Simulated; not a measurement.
# How the conductance of TaC/ZnO/TaC changes with thickness, part 2 of 3

How fast does the current through TaC/ZnO/TaC fall with each added layer? Both electrodes are TaC rock salt(111); the barrier is ZnO wurtzite(0001) (whole bilayers). In the first transport cell, after relaxation, the nearest pair of electrode and barrier is C–O at 1.50 Å, along the normal, at the lower face and C–Zn at 2.05 Å, along the normal, at the upper one. All share a net of side 3.29 Å, which strains the lower electrode by +3.9 % and the barrier by +0.0 %, against typed lattice constants near PBE's. The first steps treat the bulk electrodes alone.

PBE DFT, plane waves, PAW files (the session's first sound run).

So far, transmission at the Fermi level (a spin, zone mean): step 4 (transmission over a wide range of energy) 0.0208. Also channels of the lower lead: step 4 1.42.

## Step 5: Conductance, atomic planes in the barrier 4, gap between the electrodes 6.94 Å

System of this step: TaC/ZnO/TaC. The cell holds 34 atoms: 16 C, 14 Ta, 2 O and 2 Zn. Cell: a = 3.290 Å, b = 3.290 Å, c = 55.701 Å, α = 90.0°, β = 90.0°, γ = 120.0°. Regions: left electrode, 15 atoms (8 C and 7 Ta); barrier, 4 atoms (2 O and 2 Zn); right electrode, 15 atoms (8 C and 7 Ta). Vacuum lies along c.

The conductance needs T(E) within ten thermal energies of the Fermi level, on steps under 1.5 kT, and a finer mesh (30×30), since the current can rest on few wavevectors.

The input, input.yaml:

```yaml
crystal:
  lattice:
    - [3.29, 0.0, 0.0]
    - [-1.645, 2.8492235785, 0.0]
    - [0.0, 0.0, 55.7008493631]
  atoms:
    - { symbol: C, position: [0.66666667, 0.33333333, 0.1256713332] }
    - { symbol: Ta, position: [0.0, 0.0, 0.1482373159] }
    - { symbol: C, position: [0.33333333, 0.66666667, 0.1708032986] }
    - { symbol: Ta, position: [0.66666667, 0.33333333, 0.1933692813] }
    - { symbol: C, position: [0.0, 0.0, 0.215935264] }
    - { symbol: Ta, position: [0.33333333, 0.66666667, 0.2385012467] }
    - { symbol: C, position: [0.66666667, 0.33333333, 0.2610672293] }
    - { symbol: Ta, position: [0.0, 0.0, 0.283633212] }
[... 22 atom lines left out ...]
    - { symbol: Ta, position: [0.0, 0.0, 0.8066307187] }
    - { symbol: C, position: [0.33333333, 0.66666667, 0.8291967014] }
    - { symbol: Ta, position: [0.66666667, 0.33333333, 0.8517626841] }
    - { symbol: C, position: [0.0, 0.0, 0.8743286668] }
kpoints:
  mp_grid: { grid: [12, 12, 1] }
scf:
  occupations: { method: fermi_dirac, width: 0.1 }
  max_iter: 150
hamiltonian:
  xc: pbe
output:
  transmission:
    kmesh: [30, 30]
    e_range: [-0.26, 0.27]
    de: 0.0375
    leads: [[6, 8], [26, 28]]
```

On the command line:

```
$ dft run input.yaml --threads 4 --pin off --max-ram 12288MiB --backend cpu --events-out ev --progress --plain --runs-dir out
```

Run time: 3.5 min. Hardware: 4 threads of Arm Neoverse V1, shared host; peak memory 2.7 GiB.

Numbers from this step:

One spin. Table of transmission, zone mean by energy, zero at the Fermi level:

```csv
energy (eV),"transmission, zone mean"
-0.260,0.00861
-0.223,0.00881
-0.185,0.00963
-0.147,0.0112
-0.110,0.0127
-0.072,0.0151
-0.035,0.0178
0.003,0.0199
0.040,0.0211
0.077,0.0221
0.115,0.0241
0.152,0.0268
0.190,0.0313
0.228,0.0355
0.265,0.0384
```

One spin. Open channels, zone mean against energy, zero at the Fermi level:

```csv
energy (eV),lower lead,upper lead
-0.260,1.25,1.25
-0.223,1.27,1.25
-0.185,1.30,1.29
-0.147,1.33,1.31
-0.110,1.36,1.35
-0.072,1.34,1.35
-0.035,1.35,1.35
0.003,1.37,1.37
0.040,1.39,1.37
0.077,1.4,1.39
0.115,1.41,1.41
0.152,1.41,1.41
0.190,1.45,1.45
0.228,1.47,1.45
0.265,1.48,1.45
```

Transmission over k1 and k2. At 0.0025 eV from the Fermi level.

Values, 12 rows by 16 columns, each cell a mean:
```
0.004 0.004 0.006 0.008 0.005 0.007 0.008 0.004 0.003 0.006 0.007 0.005 0.002 0.003 0.006 0.007
0.007 0.005 0.004 0.007 0.009 0.007 0.009 0.005 0.003 0.006 0.008 0.005 0.001 0.000 0.002 0.005
0.005 0.008 0.008 0.007 0.010 0.010 0.008 0.009 0.007 0.009 0.009 0.005 0.002 0.001 0.001 0.002
0.006 0.006 0.007 0.012 0.006 0.015 0.014 0.017 0.015 0.008 0.010 0.006 0.006 0.006 0.005 0.005
0.007 0.008 0.009 0.011 0.002 0.029 0.132 0.166 0.129 0.020 0.005 0.010 0.010 0.008 0.007 0.007
0.004 0.003 0.004 0.007 0.007 0.035 0.161 0.333 0.397 0.165 0.051 0.012 0.007 0.004 0.004 0.004
0.005 0.005 0.005 0.006 0.010 0.008 0.043 0.170 0.318 0.231 0.084 0.010 0.008 0.008 0.005 0.005
0.007 0.007 0.008 0.008 0.009 0.010 0.006 0.026 0.095 0.082 0.064 0.010 0.006 0.011 0.008 0.008
0.004 0.003 0.003 0.003 0.004 0.007 0.010 0.009 0.009 0.004 0.003 0.008 0.010 0.010 0.007 0.005
0.005 0.001 0.000 0.001 0.003 0.007 0.008 0.005 0.006 0.010 0.011 0.011 0.008 0.005 0.007 0.008
0.007 0.006 0.002 0.001 0.003 0.006 0.007 0.004 0.003 0.007 0.009 0.007 0.009 0.006 0.003 0.005
0.005 0.007 0.006 0.003 0.003 0.007 0.007 0.005 0.003 0.006 0.008 0.005 0.005 0.007 0.006 0.004
```
Columns: k1 (b1) from -0.5 to 0.467; rows upwards: k2 (b2) from -0.5 to 0.467.

G = 1.6e13 S/m² (1/G = 0.0625 Ω µm²). The largest error estimate is 46 %, from the leads' potential steps. In the worse lead the potential repeats within 97 meV, which the program flags as too much for a lead, so G carries that doubt. By hand, Landauer's formula with T at one energy: G = (e²/h) ΣT / A = 3.874e-5 S × 0.0398 / 9.374 Å² = 1.6e13 S/m², with T summed over both spins. The printed value averages T over the Fermi window and is 0.97 times this.

## Step 6: Conductance, 38 atoms

System of this step: TaC/ZnO/TaC. The cell holds 38 atoms: 16 C, 14 Ta, 4 O and 4 Zn. Its edges and angles: a = 3.290 Å, b = 3.290 Å, c = 61.035 Å, α = 90.0°, β = 90.0°, γ = 120.0°. Regions: left electrode, 15 atoms (8 C and 7 Ta); barrier, 8 atoms (4 O and 4 Zn); right electrode, 15 atoms (8 C and 7 Ta). Vacuum lies along c.

Barrier layers are added or taken out in the middle, and the relaxed faces stay.

The input, input.yaml:

```yaml
crystal:
  lattice:
    - [3.29, 0.0, 0.0]
    - [-1.645, 2.8492235785, 0.0]
    - [0.0, 0.0, 61.0348761878]
  atoms:
    - { symbol: C, position: [0.66666667, 0.33333333, 0.1146885263] }
    - { symbol: Ta, position: [0.0, 0.0, 0.1352823978] }
    - { symbol: C, position: [0.33333333, 0.66666667, 0.1558762694] }
    - { symbol: Ta, position: [0.66666667, 0.33333333, 0.176470141] }
    - { symbol: C, position: [0.0, 0.0, 0.1970640126] }
    - { symbol: Ta, position: [0.33333333, 0.66666667, 0.2176578842] }
    - { symbol: C, position: [0.66666667, 0.33333333, 0.2382517558] }
    - { symbol: Ta, position: [0.0, 0.0, 0.2588456274] }
[... 26 atom lines left out ...]
    - { symbol: Ta, position: [0.0, 0.0, 0.823529859] }
    - { symbol: C, position: [0.33333333, 0.66666667, 0.8441237306] }
    - { symbol: Ta, position: [0.66666667, 0.33333333, 0.8647176022] }
    - { symbol: C, position: [0.0, 0.0, 0.8853114737] }
kpoints:
  mp_grid: { grid: [12, 12, 1] }
scf:
  occupations: { method: fermi_dirac, width: 0.1 }
  max_iter: 150
hamiltonian:
  xc: pbe
output:
  transmission:
    kmesh: [30, 30]
    e_range: [-0.26, 0.27]
    de: 0.0375
    leads: [[6, 8], [30, 32]]
```

It took 4.6 min on 4 threads; peak memory 3.2 GiB; 18 min of CPU time.

This step gave:

```yaml
free_energy: -158617.8674 eV
fermi_energy: 10.77 eV
transmission_at_the_fermi_level_a_spin_zone_mean: 0.01875
potential_step_in_the_lower_lead: 97.4 meV
potential_step_in_the_upper_lead: 27.5 meV
junction_conductance: 1.49e13 S/m²
error_estimates_by_source_in_the_log_s_order: 0.5, 2.9, 39.9, 86.9, 2.8 %
resistance_area_product_beyond_the_leads: 0.06616 Ω um²
```

One spin. Transmission, zone mean against energy, zero at the Fermi level:

```csv
energy (eV),"transmission, zone mean"
-0.260,0.00175
-0.223,0.00249
-0.185,0.00458
-0.147,0.0101
-0.110,0.0105
-0.072,0.0128
-0.035,0.0161
0.003,0.0187
0.040,0.0206
0.077,0.0208
0.115,0.0224
0.152,0.0232
0.190,0.0250
0.228,0.0267
0.265,0.0268
```

One spin. Table of open channels, zone mean by energy, zero at the Fermi level:

```csv
energy (eV),lower lead,upper lead
-0.260,1.25,1.25
-0.223,1.27,1.25
-0.185,1.30,1.29
-0.147,1.33,1.31
-0.110,1.36,1.35
-0.072,1.34,1.35
-0.035,1.35,1.35
0.003,1.37,1.37
0.040,1.39,1.37
0.077,1.4,1.39
0.115,1.41,1.41
0.152,1.41,1.41
0.190,1.45,1.43
0.228,1.47,1.45
0.265,1.48,1.45
```

Transmission over k1 and k2. At 0.0025 eV from the Fermi level; zeros and values more than six decades under the largest are shown at that floor.

log10 of the mean of each cell. Values, 12 rows by 16 columns:
```
-5.0 -4.7 -4.4 -4.3 -4.6 -4.5 -4.3 -4.5 -4.8 -5.2 -5.3 -5.1 -5.2 -5.1 -5.2 -5.5
-4.5 -4.3 -4.0 -3.9 -4.2 -4.4 -4.1 -3.9 -4.1 -4.3 -4.6 -5.0 -5.4 -5.9 -5.4 -5.0
-4.7 -4.3 -4.0 -3.8 -3.9 -3.9 -3.9 -3.8 -3.8 -4.0 -4.3 -4.7 -5.1 -5.5 -5.5 -5.2
-4.6 -4.5 -4.4 -4.0 -3.9 -3.2 -3.0 -3.0 -3.4 -3.8 -4.2 -4.5 -4.6 -4.7 -5.3 -5.0
-4.6 -4.2 -4.1 -3.9 -3.9 -2.4 -1.0 -0.5 -0.8 -2.2 -3.8 -4.0 -4.1 -4.2 -4.7 -5.4
-5.1 -4.4 -4.0 -3.8 -4.0 -2.4 -0.7 -0.3 -0.3 -0.5 -1.8 -3.6 -3.9 -3.9 -4.4 -5.0
-5.2 -4.9 -4.2 -3.9 -3.9 -3.5 -1.8 -0.5 -0.4 -0.3 -1.3 -3.3 -3.8 -3.9 -4.1 -4.5
-4.8 -5.4 -4.6 -4.3 -4.2 -4.1 -3.9 -2.3 -1.2 -1.2 -1.8 -3.3 -3.9 -4.2 -4.3 -4.4
-4.9 -5.2 -5.2 -4.9 -4.7 -4.4 -4.1 -3.8 -4.0 -4.0 -4.1 -3.9 -3.9 -4.0 -4.4 -4.6
-4.8 -5.3 -5.8 -5.6 -5.0 -4.5 -4.2 -3.9 -3.8 -3.9 -4.1 -4.0 -3.9 -3.8 -4.1 -4.4
-4.9 -5.4 -5.4 -5.6 -5.3 -5.2 -4.8 -4.5 -4.2 -4.1 -4.3 -4.5 -4.2 -4.1 -4.3 -4.6
-5.3 -5.2 -4.8 -4.9 -5.0 -4.8 -5.0 -5.2 -5.0 -4.6 -4.4 -4.7 -4.7 -4.4 -4.6 -5.0
```
Columns: k1 (b1) from -0.5 to 0.467; rows upwards: k2 (b2) from -0.5 to 0.467.

G = 1.5e13 S/m² (1/G = 0.0670 Ω µm²), 0.93 times the step before of this kind, a change inside the error estimates. The largest error estimate is 87 %, from the leads' potential steps. In the worse lead the potential repeats within 97 meV, which the program flags as too much for a lead, so G carries that doubt.

## Step 7: Conductance, atomic planes in the barrier 12, gap between the electrodes 17.61 Å

System of this step: TaC/ZnO/TaC. The cell holds 42 atoms: 16 C, 14 Ta, 6 O and 6 Zn. Its edges and angles: a = 3.290 Å, b = 3.290 Å, c = 66.369 Å, α = 90.0°, β = 90.0°, γ = 120.0°. Regions: left electrode, 15 atoms (8 C and 7 Ta); barrier, 12 atoms (6 O and 6 Zn); right electrode, 15 atoms (8 C and 7 Ta). Vacuum lies along c.

The input, input.yaml:

```yaml
crystal:
  lattice:
    - [3.29, 0.0, 0.0]
    - [-1.645, 2.8492235785, 0.0]
    - [0.0, 0.0, 66.3689030125]
  atoms:
    - { symbol: C, position: [0.66666667, 0.33333333, 0.1054710818] }
    - { symbol: Ta, position: [0.0, 0.0, 0.124409837] }
    - { symbol: C, position: [0.33333333, 0.66666667, 0.1433485921] }
    - { symbol: Ta, position: [0.66666667, 0.33333333, 0.1622873472] }
    - { symbol: C, position: [0.0, 0.0, 0.1812261024] }
    - { symbol: Ta, position: [0.33333333, 0.66666667, 0.2001648575] }
    - { symbol: C, position: [0.66666667, 0.33333333, 0.2191036126] }
    - { symbol: Ta, position: [0.0, 0.0, 0.2380423678] }
[... 30 atom lines left out ...]
    - { symbol: Ta, position: [0.0, 0.0, 0.8377126528] }
    - { symbol: C, position: [0.33333333, 0.66666667, 0.8566514079] }
    - { symbol: Ta, position: [0.66666667, 0.33333333, 0.875590163] }
    - { symbol: C, position: [0.0, 0.0, 0.8945289182] }
kpoints:
  mp_grid: { grid: [12, 12, 1] }
scf:
  occupations: { method: fermi_dirac, width: 0.1 }
  max_iter: 150
hamiltonian:
  xc: pbe
output:
  transmission:
    kmesh: [30, 30]
    e_range: [-0.26, 0.27]
    de: 0.0375
    leads: [[6, 8], [34, 36]]
```

Run time: 5.4 min. Hardware: 4 threads; peak memory 3.8 GiB.

One spin. The transmission, zone mean by energy, zero at the Fermi level:

```csv
energy (eV),"transmission, zone mean"
-0.260,0.00164
-0.223,0.00404
-0.185,0.00305
-0.147,0.00394
-0.110,0.00657
-0.072,0.00670
-0.035,0.00644
0.003,0.00637
0.040,0.00665
0.077,0.00658
0.115,0.00638
0.152,0.00595
0.190,0.00635
0.228,0.00698
0.265,0.00714
```

G = 5.3e12 S/m² (1/G = 0.187 Ω µm²), 0.36 times the step before of this kind. The largest error estimate is 100 %, from the leads' potential steps. In the worse lead the potential repeats within 97 meV, which the program flags as too much for a lead, so G carries that doubt.

## Step 8: Conductance on a fine mesh, atomic planes in the barrier 16, gap between the electrodes 22.94 Å

System of this step: TaC/ZnO/TaC. The cell holds 46 atoms: 16 C, 14 Ta, 8 O and 8 Zn. Its edges and angles: a = 3.290 Å, b = 3.290 Å, c = 71.703 Å, α = 90.0°, β = 90.0°, γ = 120.0°. Regions: left electrode, 15 atoms (8 C and 7 Ta); barrier, 16 atoms (8 O and 8 Zn); right electrode, 15 atoms (8 C and 7 Ta). Vacuum lies along c.

The input, input.yaml:

```yaml
crystal:
  lattice:
    - [3.29, 0.0, 0.0]
    - [-1.645, 2.8492235785, 0.0]
    - [0.0, 0.0, 71.7029298372]
  atoms:
    - { symbol: C, position: [0.66666667, 0.33333333, 0.0976250206] }
    - { symbol: Ta, position: [0.0, 0.0, 0.1151549096] }
    - { symbol: C, position: [0.33333333, 0.66666667, 0.1326847986] }
    - { symbol: Ta, position: [0.66666667, 0.33333333, 0.1502146876] }
    - { symbol: C, position: [0.0, 0.0, 0.1677445767] }
    - { symbol: Ta, position: [0.33333333, 0.66666667, 0.1852744657] }
    - { symbol: C, position: [0.66666667, 0.33333333, 0.2028043547] }
    - { symbol: Ta, position: [0.0, 0.0, 0.2203342437] }
[... 34 atom lines left out ...]
    - { symbol: Ta, position: [0.0, 0.0, 0.8497853124] }
    - { symbol: C, position: [0.33333333, 0.66666667, 0.8673152014] }
    - { symbol: Ta, position: [0.66666667, 0.33333333, 0.8848450904] }
    - { symbol: C, position: [0.0, 0.0, 0.9023749794] }
kpoints:
  mp_grid: { grid: [12, 12, 1] }
scf:
  occupations: { method: fermi_dirac, width: 0.1 }
  max_iter: 150
hamiltonian:
  xc: pbe
output:
  transmission:
    kmesh: [30, 30]
    e_range: [-0.26, 0.27]
    de: 0.0375
    leads: [[6, 8], [38, 40]]
```

Elapsed: 6.4 min, on 4 threads; peak memory 4.5 GiB.

G = 1.6e12 S/m² (1/G = 0.643 Ω µm²), 0.29 times the step before of this kind. The largest error estimate is 89 %, from the leads' potential steps. In the worse lead the potential repeats within 97 meV, which the program flags as too much for a lead, so G carries that doubt.

## Step 9: The series together

Times are for 4 threads of Arm Neoverse V1, shared host. Results by setting:

```csv
no.,gap between the electrodes (Å),junction conductance (S/m²),resistance-area product beyond the leads (Ω um²),time,memory (GiB)
1,6.94,1.60e13,0.06166,3.5 min,2.7
2,12.27,1.49e13,0.06616,4.6 min,3.2
3,17.61,5.34e12,0.1862,5.4 min,3.8
4,22.94,1.56e12,0.6419,6.4 min,4.5
```

The runs together. Transmission, zone mean against energy, zero at the Fermi level:

```csv
energy (eV),6.94,12.27,17.61,22.94
-0.260,0.00861,0.00175,0.00164,0.00144
-0.223,0.00881,0.00249,0.00404,0.00126
-0.185,0.00963,0.00458,0.00305,7.1e-4
-0.147,0.0112,0.0101,0.00394,0.00171
-0.110,0.0127,0.0105,0.00657,0.00224
-0.072,0.0151,0.0128,0.00670,0.00189
-0.035,0.0178,0.0161,0.00644,0.00170
0.003,0.0199,0.0187,0.00637,0.00183
0.040,0.0211,0.0206,0.00665,0.00202
0.077,0.0221,0.0208,0.00658,0.00222
0.115,0.0241,0.0224,0.00638,0.00235
0.152,0.0268,0.0232,0.00595,0.00246
0.190,0.0313,0.0250,0.00635,0.00285
0.228,0.0355,0.0267,0.00698,0.00356
0.265,0.0384,0.0268,0.00714,0.00474
```

## Step 10: Fit against thickness

This step: Fit of the logarithm of the conductance against the barrier's thickness, from PBE DFT, plane waves, PAW files.

No new run: the logarithm is fitted against the thickness.

Numbers from this step:

```
decay constant of the conductance : 0.15 Å⁻¹
r.m.s. misfit of ln G             : 0.3
```

From the end points alone, β = ln(1.6e+13 / 1.56e+12) / 16.00 Å = 2.33 / 16.00 Å = 0.15 Å⁻¹. One end point carries an error estimate of 89 %; a factor of 1.9 on it would move β by 0.04 Å⁻¹.

(Part 2 of 3 ends here.)

[Logs are printed without paths, hosts, clocks, repeated set-up lines and the standing remarks that a program may print on its own settings, such as how far it seeks lower states.]

[Hosts, paths, dates, database ids (printed as entryN), source tags and the programs' standing remarks are cut or masked in the printed files.]
